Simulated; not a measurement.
**Pt(111) / 4.0 Å vacuum / Tc(0001) under bias**

Aim: the current through Pt(111) / 4.0 Å vacuum / Tc(0001) against voltage, with the density solved under bias.

Calculated with an electronic-structure code; plane-wave DFT, PBEsol, PAW files; density and current solved under bias between two reservoirs (Landauer), atoms on ideal sites; PAW set dft+soft_1.

### Step 1. Set-up

The cell holds 23 atoms: 11 Pt and 12 Tc. Its edges and angles: a = 2.773 Å, b = 2.773 Å, c = 64.257 Å, α = 90.0°, β = 90.0°, γ = 120.0°. It derives from Pt and Tc. Regions: left lead, 11 atoms (11 Pt); right lead, 12 atoms (12 Tc). Vacuum lies along c.

### Step 2. Current against voltage

The density is solved on a 8×8 mesh with one point along the slab's normal, since vacuum closes the cell; the transmission takes a finer 18×18 mesh, because tunnelling weighs small parts of the zone. The current is taken at 300 K, and the energy step of 0.036 eV resolves that Fermi function; the density is filled with the wider smearing of 0.1 eV, which the coarser mesh needs. The outer part of each lead acts as a reservoir. Both signs of the bias are run because the two electrodes differ.

Input file input.yaml:

```yaml
crystal:
  lattice:
    - [2.7731313745, 0.0, 0.0]
    - [-1.3865656872, 2.4016022183, 0.0]
    - [0.0, 0.0, 64.2569900666]
  atoms:
    - { symbol: Pt, position: [0.0, 0.0, 0.1089375645] }
    - { symbol: Pt, position: [0.3333333333, 0.6666666667, 0.1441750116] }
    - { symbol: Pt, position: [0.6666666667, 0.3333333333, 0.1794124586] }
    - { symbol: Pt, position: [0.0, 0.0, 0.2146499057] }
    - { symbol: Pt, position: [0.3333333333, 0.6666666667, 0.2498873527] }
    - { symbol: Pt, position: [0.6666666667, 0.3333333333, 0.2851247998] }
    - { symbol: Pt, position: [0.0, 0.0, 0.3203622469] }
    - { symbol: Pt, position: [0.3333333333, 0.6666666667, 0.3555996939] }
    - { symbol: Pt, position: [0.6666666667, 0.3333333333, 0.390837141] }
    - { symbol: Pt, position: [0.0, 0.0, 0.426074588] }
    - { symbol: Pt, position: [0.3333333333, 0.6666666667, 0.4613120351] }
    - { symbol: Tc, position: [0.3333333333, 0.6666666667, 0.523562072] }
    - { symbol: Tc, position: [0.6666666667, 0.3333333333, 0.5569711959] }
    - { symbol: Tc, position: [0.3333333333, 0.6666666667, 0.5903803199] }
    - { symbol: Tc, position: [0.6666666667, 0.3333333333, 0.6237894438] }
    - { symbol: Tc, position: [0.3333333333, 0.6666666667, 0.6571985678] }
    - { symbol: Tc, position: [0.6666666667, 0.3333333333, 0.6906076917] }
    - { symbol: Tc, position: [0.3333333333, 0.6666666667, 0.7240168157] }
    - { symbol: Tc, position: [0.6666666667, 0.3333333333, 0.7574259397] }
    - { symbol: Tc, position: [0.3333333333, 0.6666666667, 0.7908350636] }
    - { symbol: Tc, position: [0.6666666667, 0.3333333333, 0.8242441876] }
    - { symbol: Tc, position: [0.3333333333, 0.6666666667, 0.8576533115] }
    - { symbol: Tc, position: [0.6666666667, 0.3333333333, 0.8910624355] }
kpoints:
  mp_grid: { grid: [8, 8, 1] }
hamiltonian:
  xc: pbesol
  pseudopotentials: { kind: paw, paw: { Pt: "soft_1/Pt.paw" }, xc_functional: pbe }
scf:
  occupations: { method: fermi_dirac, width: 0.1 }
  max_iter: 80
output:
  current_voltage:
    leads: [[4, 5], [16, 18]]
    bias: [0.5, -0.5, 1.0, -1.0]
    kmesh: [18, 18]
    de: 0.036
    electrode_ends: [10, 11]
  write_potential: true
  write_density: true
  volumetric_format: npy
  elf: true
```

On the command line:

```bash
$ dft run input.yaml --threads 4 --pin off --max-ram 15360MiB --backend cpu --events-out ev --progress --plain --runs-dir out
```

Numbers of over 12 decimals in the logs are rounded to 6 here.

What it wrote:

```text
Engine: dft, aarch64-unknown-linux-gnu
Pseudopotentials: kind: paw
Pseudopotential: Pt, paw, valence charge 18, recommended cutoff 420 eV (normal), soft_1/Pt.paw
Pseudopotential: Tc, paw, valence charge 15, recommended cutoff 500 eV (normal), Tc.paw
Functional definition: PBEsol
  exchange = pbesol_x
  correlation = pbesol_c
Crystal: 23 atoms, lattice volume = 427.949 Å³
Basis set: ecut = 500 eV, 10723 PW (Γ)
Bands: 227, of which v1, the nominal top of the filled ones, is band 189 counted from 1 (188 counted from 0)
Symmetry: 6 space group operations
Space group: P3m1 (ITA 156), of the structure as read, at distance tolerance 7.5e-5 Å
k-points: 10 of 64 (time reversal used)
Non-local potential: Pt, projectors of the file, l = 0: 3, l = 1: 2, l = 2: 2, l = 3: 1
Non-local potential: Tc, projectors of the file, l = 0: 3, l = 1: 3, l = 2: 2, l = 3: 2
PAW form: soft (Blöchl's): semilocal exchange-correlation on the pseudo side does not see the compensation charge
PAW frozen core: Pt, regenerated for the run's functional, and the local potential with it (the file was generated under x = pbe(κ = 0.804, μ = 0.219515), c = pbe(β = 0.066725))
PAW frozen core: Tc, regenerated for the run's functional, and the local potential with it (the file was generated under x = pbe(κ = 0.804, μ = 0.219515), c = pbe(β = 0.066725))
PAW one-centre angular grid: Pt, 590 points (default); XC on 64 Gauss nodes
PAW one-centre angular grid: Tc, 590 points (default); XC on 64 Gauss nodes
Initial density: superposition of atomic densities (neutral atoms: chi_scale 0, normalization atom)
Initial wavefunctions: pseudopotential atomic-orbital guess
Functional: x = pbesol(κ = 0.804, μ = 0.123457), c = pbesol(β = 0.046)
SCF iter   1: F=—  HF=-200366.676817 eV  |F-HF|=—  |Δ(HF+E_count)|=         —  Δρ=2.65e-1  dr2=8.85e4  ethr=3.10e-3  ⟨swp⟩=6.8  Hψ=8548  notcnv=0  defer=16
preconditioner: auto → LDOS  [metal: Δε(μ)=0.019 eV  Ē_g=5.663 eV  σ=0.100 eV  W_gap=0.05  n_scr=120 (ndim 8)  ℏωp=25.0 eV  f_vac=0.178  D(μ)=35.83/eV (n_scr^D=432)  β→1.0]
SCF iter   2: F=—  HF=-200298.895628 eV  |F-HF|=—  |Δ(HF+E_count)|=    6.78e1  Δρ=8.88e-2  dr2=2.77e3  ethr=3.10e-3  ⟨swp⟩=3.0  Hψ=6108  notcnv=0  defer=29
SCF iter   3: F=—  HF=-200292.478499 eV  |F-HF|=—  |Δ(HF+E_count)|=    6.42e0  Δρ=5.29e-2  dr2=2.63e1  ethr=3.10e-3  ⟨swp⟩=3.1  Hψ=6041  notcnv=0  defer=45
SCF iter   4: F=—  HF=-200288.249823 eV  |F-HF|=—  |Δ(HF+E_count)|=    4.23e0  Δρ=1.16e-2  dr2=1.78e1  ethr=3.10e-3  ⟨swp⟩=2.4  Hψ=4590  notcnv=0  defer=57
SCF iter   5: F=—  HF=-200288.160793 eV  |F-HF|=—  |Δ(HF+E_count)|=   8.90e-2  Δρ=6.68e-3  dr2=1.05e0  ethr=3.10e-3  ⟨swp⟩=2.0  Hψ=3226  notcnv=0  defer=58
SCF iter   6: F=—  HF=-200288.072273 eV  |F-HF|=—  |Δ(HF+E_count)|=   8.85e-2  Δρ=3.90e-3  dr2=1.38e0  ethr=2.78e-4  ⟨swp⟩=2.4  Hψ=3481  notcnv=0  defer=58
SCF iter   7: F=—  HF=-200288.059712 eV  |F-HF|=—  |Δ(HF+E_count)|=   1.26e-2  Δρ=1.71e-3  dr2=1.81e-1  ethr=2.78e-4  ⟨swp⟩=1.2  Hψ=2312  notcnv=0  defer=58
SCF iter   8: F=—  HF=-200288.056630 eV  |F-HF|=—  |Δ(HF+E_count)|=   3.08e-3  Δρ=6.49e-4  dr2=1.46e-2  ethr=4.80e-5  ⟨swp⟩=1.9  Hψ=2738  notcnv=0  defer=52
SCF iter   9: F=—  HF=-200288.056385 eV  |F-HF|=—  |Δ(HF+E_count)|=   2.45e-4  Δρ=1.68e-4  dr2=7.92e-4  ethr=3.85e-6  ⟨swp⟩=2.0  Hψ=3123  notcnv=0  defer=52
SCF iter  10: F=—  HF=-200288.056374 eV  |F-HF|=—  |Δ(HF+E_count)|=   1.17e-5  Δρ=7.35e-5  dr2=1.34e-4  ethr=2.10e-7  ⟨swp⟩=1.8  Hψ=3030  notcnv=0  defer=52
SCF iter  11: F=—  HF=-200288.056348 eV  |F-HF|=—  |Δ(HF+E_count)|=   2.55e-5  Δρ=4.04e-5  dr2=2.97e-5  ethr=3.54e-8  ⟨swp⟩=2.2  Hψ=3256  notcnv=0  defer=52
SCF iter  12: F=—  HF=-200288.057033 eV  |F-HF|=—  |Δ(HF+E_count)|=   6.85e-4  Δρ=1.63e-5  dr2=6.48e-6  ethr=7.85e-9  ⟨swp⟩=2.0  Hψ=3132  notcnv=0  defer=52
SCF iter  13: F=—  HF=-200288.057032 eV  |F-HF|=—  |Δ(HF+E_count)|=   1.99e-7  Δρ=6.60e-6  dr2=1.09e-6  ethr=1.71e-9  ⟨swp⟩=2.0  Hψ=3037  notcnv=0  defer=52
SCF iter  14: F=—  HF=-200288.057032 eV  |F-HF|=—  |Δ(HF+E_count)|=   5.45e-8  Δρ=2.91e-6  dr2=3.45e-7  ethr=2.89e-10  ⟨swp⟩=2.2  Hψ=3214  notcnv=0  defer=52
SCF iter  15: F=-200288.057032 eV  HF=-200288.057032 eV  |F-HF|=5.10e-8  |Δ(HF+E_count)|=   1.92e-8  Δρ=1.38e-6  dr2=5.73e-8  ethr=2.65e-11  ⟨swp⟩=9.4  Hψ=7226  notcnv=0
SCF 1 converged in 15 iterations: F = -200288.057032 eV  dr2 = 5.73e-8
[...]
bias +0 V, iteration  1: dr2 2.97e-1 eV, mean Fermi level 16.8201 eV
bias +0 V, iteration  2: dr2 6.25e-2 eV, mean Fermi level 16.8191 eV
bias +0 V, iteration  3: dr2 4.11e-3 eV, mean Fermi level 16.8211 eV
bias +0 V, iteration  4: dr2 1.13e-3 eV, mean Fermi level 16.8215 eV
bias +0 V, iteration  5: dr2 2.55e-4 eV, mean Fermi level 16.8217 eV
bias +0 V, iteration  6: dr2 2.88e-5 eV, mean Fermi level 16.8217 eV
bias +0 V, iteration  7: dr2 7.77e-7 eV, mean Fermi level 16.8217 eV
bias +0 V, iteration  8: dr2 5.00e-7 eV, mean Fermi level 16.8217 eV
bias +0 V, iteration  9: dr2 3.96e-8 eV, mean Fermi level 16.8217 eV
bias +0.5 V, iteration  1: dr2 1.34e3 eV, mean Fermi level 16.7803 eV
bias +0.5 V, iteration  2: dr2 9.21e1 eV, mean Fermi level 16.7985 eV
bias +0.5 V, iteration  3: dr2 2.67e0 eV, mean Fermi level 16.8139 eV
bias +0.5 V, iteration  4: dr2 1.11e-2 eV, mean Fermi level 16.8159 eV
bias +0.5 V, iteration  5: dr2 7.26e-4 eV, mean Fermi level 16.8151 eV
[...]
bias -1 V, iteration  9: dr2 5.35e-6 eV, mean Fermi level 16.8281 eV
bias -1 V, iteration 10: dr2 1.40e-6 eV, mean Fermi level 16.8281 eV
bias -1 V, iteration 11: dr2 5.09e-7 eV, mean Fermi level 16.8281 eV
bias -1 V, iteration 12: dr2 1.08e-7 eV, mean Fermi level 16.8281 eV
bias -1 V, iteration 13: dr2 6.97e-8 eV, mean Fermi level 16.8281 eV
transmission: 160 of 1591 steps passed
transmission: 319 of 1591 steps passed
[...]
transmission: 1591 of 1591 steps passed
WARN: The output density's exchange-correlation potential varies sharply where the density is thin. Do not read a vacuum level from v_tot or v_xc, or from such a field of the output density. On a cell that repeats whose density bears no net charge and no dipole along the vacuum's axis use v_es (v_loc + v_h of the components); under efield.dipole_correction with no amplitude use v_es + v_field, which holds any externa [...]
SCF converged after 15 iterations
Free energy (F): -200288.057032 eV
Harris-Foulkes:  -200288.057032 eV  (|F-HF|=5.10e-8)
Internal energy: -200286.982563 eV  (E = F + TS)
E sigma→0 (E₀):  -200287.519798 eV
Entropy (-TS):   -1.074469 eV (-46.716 meV/atom)
Fermi energy:    16.815059 eV
--- Per-component energies (eV) ---
  E_band       = -4267.192889
  E_kinetic    = 14030.596093
  E_local      = -669382.844474  (includes V_loc(G=0)·N_el)
  E_nonlocal   = 5740.777030
  E_hartree    = 328412.008110
  E_xc         = -5387.778987
  E_vxc        = -6497.702704  (∫ρ·V_xc dr)
  E_paw        = -141439.020179  (= ΣΔE_a)
  E_vpaw       = -4982.184566  (= ΣTr[D̂ρ^β])
  E_aug_tail   = 0.007718  (compensation charges beyond the density's cutoff)
  E_ewald      = 267733.392648
  E_core_change = 5.879478  (= ΣΔE_core)
  E_smearing   = -1.074469  (= −TS)
  E_closure    = -0.000000  (closes the sum)
  Σ components = -200288.057032   (vs F -200288.057032, Δ=0.00e0)
--- Band table (eV; the first three rows and the last of 10) ---
  k-point 0: bands = [... 185 lower, 15.6957, 15.8018, 15.8488, 15.8488, 15.9046, 15.9046, 15.9713, 15.9713, ... 34 higher]
  k-point 1: bands = [... 185 lower, 15.7546, 15.9074, 15.9401, 15.9416, 16.0465, 16.0737, 16.1187, 16.1875, ... 34 higher]
  k-point 2: bands = [... 185 lower, 16.0311, 16.1795, 16.2115, 16.3119, 16.3773, 16.4268, 16.4457, 16.4732, ... 34 higher]
  k-point 9: bands = [... 185 lower, 16.7644, 16.8119, 16.8493, 16.8652, 17.0026, 17.3674, 17.9142, 18.4650, ... 34 higher]
--- Current–voltage curve ---
  leads      : [4, 5] from 7.00 to 29.64 and [16, 18] from 33.64 to 57.26 Å, reservoirs outside 21.41 and 42.23
  electrodes : end at 29.64 and 33.64 Å
  density    : 249 bands, filled at a thermal energy of 1.000e-1 eV; current at 300 K
  bias (V)   current (A)   every other point   every other energy   edges, levels   drop (V)   electrons moved   misfit (meV)   iterations
        +0      0.0000e0            0.0000e0             0.0000e0        0.0000e0     +0.000            0.00e0           39.8   9
      +0.5     8.6919e-6           7.3034e-6            8.7069e-6       1.8823e-7     +0.444           4.02e-3           60.1   10
      -0.5    -6.0668e-6          -4.8346e-6           -6.0800e-6       3.6955e-8     -0.462          -6.09e-3           54.0   10
        +1     1.7668e-5           1.6979e-5            1.7704e-5       3.7731e-8     +0.865           6.27e-3           84.9   10
        -1    -1.2139e-5          -1.0257e-5           -1.2125e-5       2.4548e-5     -0.923          -1.40e-2           78.9   13
  At 0 V the conductance is 1.5147e-5 S, 2.2743e14 S/m².
```

Run time: 24 min. Hardware: 4 threads of Arm Neoverse V1, shared host; peak memory 3.7 GiB; 78 min of CPU time.

Numbers from this step:

| Quantity | Value |
| --- | --- |
| free energy | -200288.0570 eV |
| energy at zero smearing | -200287.5198 eV |
| Fermi energy | 16.82 eV |
| conductance at 0 V | 2.27e14 S/m² |
| conductance at 0 V per cell | 0.1955 G₀ |
| current at 0.5 V | 8.69e-6 A |
| voltage drop at 0.5 V | 0.4439 V |
| current at -0.5 V | -6.07e-6 A |
| voltage drop at -0.5 V | -0.4617 V |
| current at 1 V | 1.77e-5 A |
| voltage drop at 1 V | 0.8653 V |
| current at -1 V | -1.21e-5 A |
| voltage drop at -1 V | -0.9228 V |
| cell area | 6.660 Å² |
| I/V at the lowest positive bias, per cell | 0.2244 G₀ |

Cell area 6.660 Å². Current through one cell, I against bias:

```
bias (V)  current through one cell, I (μA)
  -1.000                             -12.1
  -0.500                             -6.07
   0.000                                 0
   0.500                              8.69
   1.000                              17.7
```

Curves for up to five of the biases; the window between the two Fermi levels is ±V/2. Transmission per spin, zone mean against energy, zero at the mean Fermi level; read off at these points:

| energy (eV) | 0 V | 0.5 V | -0.5 V | 1 V | -1 V |
| --- | --- | --- | --- | --- | --- |
| -0.792 | - | - | - | 0.167 | 0.269 |
| -0.720 | - | - | - | 0.168 | 0.238 |
| -0.648 | - | - | - | 0.160 | 0.186 |
| -0.540 | - | 0.157 | 0.186 | 0.141 | 0.272 |
| -0.468 | - | 0.137 | 0.198 | 0.0980 | 0.189 |
| -0.396 | - | 0.165 | 0.217 | 0.203 | 0.205 |
| -0.324 | - | 0.147 | 0.210 | 0.188 | 0.165 |
| -0.252 | 0.183 | 0.187 | 0.188 | 0.169 | 0.167 |
| -0.216 | 0.188 | 0.244 | 0.187 | 0.174 | 0.167 |
| -0.144 | 0.154 | 0.235 | 0.190 | 0.227 | 0.178 |
| -0.072 | 0.132 | 0.228 | 0.151 | 0.249 | 0.180 |
| 0.000 | 0.203 | 0.213 | 0.151 | 0.261 | 0.163 |
| 0.072 | 0.220 | 0.219 | 0.146 | 0.281 | 0.126 |
| 0.144 | 0.188 | 0.228 | 0.101 | 0.295 | 0.137 |
| 0.252 | 0.189 | 0.234 | 0.179 | 0.242 | 0.147 |
| 0.324 | - | 0.284 | 0.168 | 0.236 | 0.0920 |
| 0.396 | - | 0.230 | 0.171 | 0.262 | 0.124 |
| 0.468 | - | 0.227 | 0.177 | 0.232 | 0.165 |
| 0.540 | - | 0.221 | 0.191 | 0.266 | 0.155 |
| 0.648 | - | - | - | 0.238 | 0.170 |
| 0.720 | - | - | - | 0.232 | 0.194 |
| 0.792 | - | - | - | 0.245 | 0.242 |

Table of open channels of the leads at 0 V, zone mean by energy, zero at the Fermi level:

```
energy (eV)  channels left  channels right
     -0.288           1.86            1.41
     -0.252           1.97            1.43
     -0.216           2.06            1.39
     -0.180           2.06            1.46
     -0.144           2.08            1.51
     -0.108           1.93            1.46
     -0.072           1.93            1.46
     -0.036           1.91            1.48
      0.000           1.91            1.47
      0.036           1.80            1.40
      0.072           1.76            1.44
      0.108           1.64            1.43
      0.144           1.44            1.51
      0.180           1.29            1.43
      0.216           1.23            1.32
      0.252           1.21            1.36
      0.288           1.05            1.32
```

Hartree potential energy less that at 0 V, planar mean against z:

| z (Å) | 0.5 V (eV) | -0.5 V (eV) | 1 V (eV) | -1 V (eV) |
| --- | --- | --- | --- | --- |
| 5 | 0.215 | -0.221 | 0.431 | -0.443 |
| 10 | 0.242 | -0.244 | 0.482 | -0.490 |
| 15 | 0.234 | -0.239 | 0.464 | -0.478 |
| 20 | 0.227 | -0.237 | 0.443 | -0.473 |
| 25 | 0.236 | -0.242 | 0.463 | -0.482 |
| 30 | 0.223 | -0.233 | 0.429 | -0.461 |
| 35 | -0.165 | 0.187 | -0.311 | 0.370 |
| 40 | -0.220 | 0.218 | -0.417 | 0.435 |
| 45 | -0.232 | 0.235 | -0.457 | 0.469 |
| 50 | -0.254 | 0.250 | -0.508 | 0.499 |
| 55 | -0.258 | 0.254 | -0.517 | 0.507 |
| 60 | -0.216 | 0.213 | -0.433 | 0.423 |

Valence density in the ca plane at fractional y = 0.667, with atoms of Pt and Tc within 0.2 Å of it. It is the smooth field of the valence electrons, not physical close to the nuclei.

Ten even steps from '0' (0.03 × 1e0 e/Å³) to '9' (9.98 × 1e0 e/Å³), each cell a mean:
```
00011100011100000000000000000000011000000000
00011100011100000000000000000000011000000000
00001000000000001100000000011000000000011000
10000000000000025520000000144200000000244100
20000000000000159951000000477410000001477400
20000000000000159951000000477410000001477400
10000000000000025630000000245200000000254200
00000000001000001100000000011000000000011000
```
Columns run along c (16.0 Å, from fractional 0.37 to 0.62 of the cell), rows up along a (2.8 Å). Atoms in or near the plane, at fractional coordinates: Pt at (0.46, 0.33), Tc at (0.52, 0.33), Tc at (0.59, 0.33).

Electrostatic potential energy in the ca plane at fractional y = 0.667, with atoms of Pt and Tc within 0.2 Å of it. With pseudopotentials it is smooth inside the atoms' cores, unlike the true potential.

Ten even steps from '0' (-92 eV) to '9' (21 eV), each cell a mean:
```
99976789986789999999999999999999877899999999
99976789986789999999999999999999877899999999
99987899988899987789999999877899888899877899
89999999999999864468999998622689999998623689
69999999999999843347999998300279999997200389
69999999999999843347999998300279999997200389
79999999999999864458999998622589999998522689
99988899988899987789999999877899988999877899
```
Columns run along c (16.0 Å, from fractional 0.37 to 0.62 of the cell; values clipped at the 3rd and 97th percentile), rows up along a (2.8 Å). Atoms in or near the plane, at fractional coordinates: Pt at (0.46, 0.33), Tc at (0.52, 0.33), Tc at (0.59, 0.33).

ELF in the ca plane at fractional y = 0.667, with atoms of Pt and Tc within 0.2 Å of it. It is the smooth field of the valence electrons, not physical close to the nuclei.

Values, 5 rows by 16 columns, each cell a mean:
```
0.24 0.42 0.30 0.36 0.35 0.24 0.28 0.16 0.12 0.30 0.28 0.27 0.42 0.27 0.28 0.28
0.26 0.35 0.27 0.31 0.29 0.29 0.36 0.19 0.10 0.28 0.36 0.29 0.33 0.28 0.38 0.28
0.31 0.25 0.19 0.22 0.24 0.44 0.55 0.26 0.08 0.48 0.61 0.33 0.29 0.38 0.65 0.39
0.32 0.25 0.17 0.21 0.24 0.45 0.57 0.27 0.08 0.51 0.57 0.35 0.32 0.40 0.59 0.41
0.27 0.29 0.24 0.28 0.27 0.35 0.43 0.21 0.09 0.32 0.47 0.30 0.27 0.30 0.51 0.30
```
Columns run along c (16.0 Å, from fractional 0.37 to 0.62 of the cell), rows up along a (2.8 Å). Atoms in or near the plane, at fractional coordinates: Pt at (0.46, 0.33), Tc at (0.52, 0.33), Tc at (0.59, 0.33).

The biased cycles converged, and the potential of a lead differs from one period to the next by at most 85 meV, more than the few hundredths of an eV wanted.

By hand: at 1 V the transmission averages 0.228 per spin between −V/2 and V/2, so I ≈ G0 T V = 7.748×10⁻⁵ S × 0.228 × 1 V = 1.8e-5 A, against 1.8e-5 A from the program's sum.

### Step 3. Differences of the sweep

This step: plane-wave DFT, PBEsol, PAW files; density and current solved under bias between two reservoirs (Landauer), differences of the sweep; PAW set dft+soft_1.

The dI/dV by differences by bias:

```
bias (V)  dI/dV by differences (G0 a cell)
  -0.750                             0.157
  -0.250                             0.157
   0.250                             0.224
   0.750                             0.232
```

Rectification, by row:

| \|V\| (V) | I(+V) / \|I(-V)\| |
| --- | --- |
| 0.5 | 1.433 |
| 1 | 1.455 |

### Step 4. Outcome

* conductance at 0 V: 2.3e14 S/m²
* current density at -1 V: -1.82e14 A/m²
* current density at -0.5 V: -9.11e13 A/m²
* current density at 0.5 V: 1.31e14 A/m²
* current density at 1 V: 2.65e14 A/m²
* voltage drop at 1 V: 0.865 V

The junction passes 2.7e14 A/m² at 1 V and has a conductance of 2.3e14 S/m² at 0 V. With 0.20 G0 per surface cell the junction lies between tunnelling and contact. 86.5 % of the bias falls between the cuts in the two leads at 1 V, the rest at the reservoirs. From 0.5 to 1 V in size, I/V changes by a factor of 1.0 on the positive branch (near linear) and 1.0 on the negative one (near linear). At ±1 V the current is 1.5 times larger when the lower lead has the higher Fermi level, and the half mesh gives the same sense (1.7). The leads' potential fails to repeat by up to 85 meV, more than the few hundredths of an eV wanted. The program's estimate of what unresolved edges and levels may hide is 2.0 times the current at worst; it passes a fifth at -1 V, so those currents, and ratios taken from them, are uncertain by as much. On every other k-point the current differs by up to 20 % (at -0.5 V), so the mesh isn't converged. Spin-orbit coupling is left out, which matters for Pt. Tc(0001) is stretched by 1.2 % in plane to fit Pt(111), at its own atomic volume.

[Logs are printed without paths, hosts, clocks, repeated set-up lines and the standing remarks that a program may print on its own settings, such as how far it seeks lower states.]

[Hosts, paths, dates, database ids (printed as entryN), source tags and the programs' standing remarks are cut or masked in the printed files.]
